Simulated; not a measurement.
Computed results, one entry a study.

```xyz
3
Lattice="3.285 0.000 0.000 -1.642 2.845 0.000 0.000 0.000 37.070" Properties=species:S:1:pos:R:3 subject="The 2H-WSe2 monolayer between two gates" method="plane-wave DFT, PBE-D3(BJ), built-in PAW (and 2 further levels or steps)" program="unnamed code" settings_of_one_run="cutoff 420 eV, 48×48×1 k-mesh, Fermi-Dirac occupations, smearing width 0.02585 eV, 1 layers, stack 2H-WSe2 monolayer, gates two, alike, added electrons 0, PAW set soft 2, distance from the layer to a gate 5 Å" cost="12 runs, 13 min in all on 4 threads of Arm Neoverse V2, shared host (the runs of this entry)" notes="The program’s warnings: xc potential rough in thin density. Spin-orbit coupling is left out, which matters for the bands of elements this heavy." gap_with_uncharged_gates="1.65 eV" gate_voltage_at_10x1e13_holes_per_cm2="-4.57 V" fermi_level_shift_at_10x1e13_holes_per_cm2="-1.00 eV" gate_voltage_at_10x1e13_electrons_per_cm2="+4.21 V" fermi_level_shift_at_10x1e13_electrons_per_cm2="+0.82 eV" total_capacitance_near_8x1e13_holes_per_cm2="4.27 µF/cm²" mean_quantum_capacitance_near_8x1e13_holes_per_cm2="101 µF/cm²"
Se    0.000    1.896   16.850
W     0.000    0.000   18.535
Se    0.000    1.896   20.220
```

[Logs are printed without paths, hosts, clocks, repeated set-up lines and the standing remarks that a program may print on its own settings, such as how far it seeks lower states.]

[Hosts, paths, dates, database ids (printed as entryN), source tags and the programs' standing remarks are cut or masked in the printed files.]

[Maps of the electrostatic potential energy from the program leave out the sawtooth potential of an applied field or a dipole correction, so their vacuum need not be flat; planar profiles and work functions include it.]
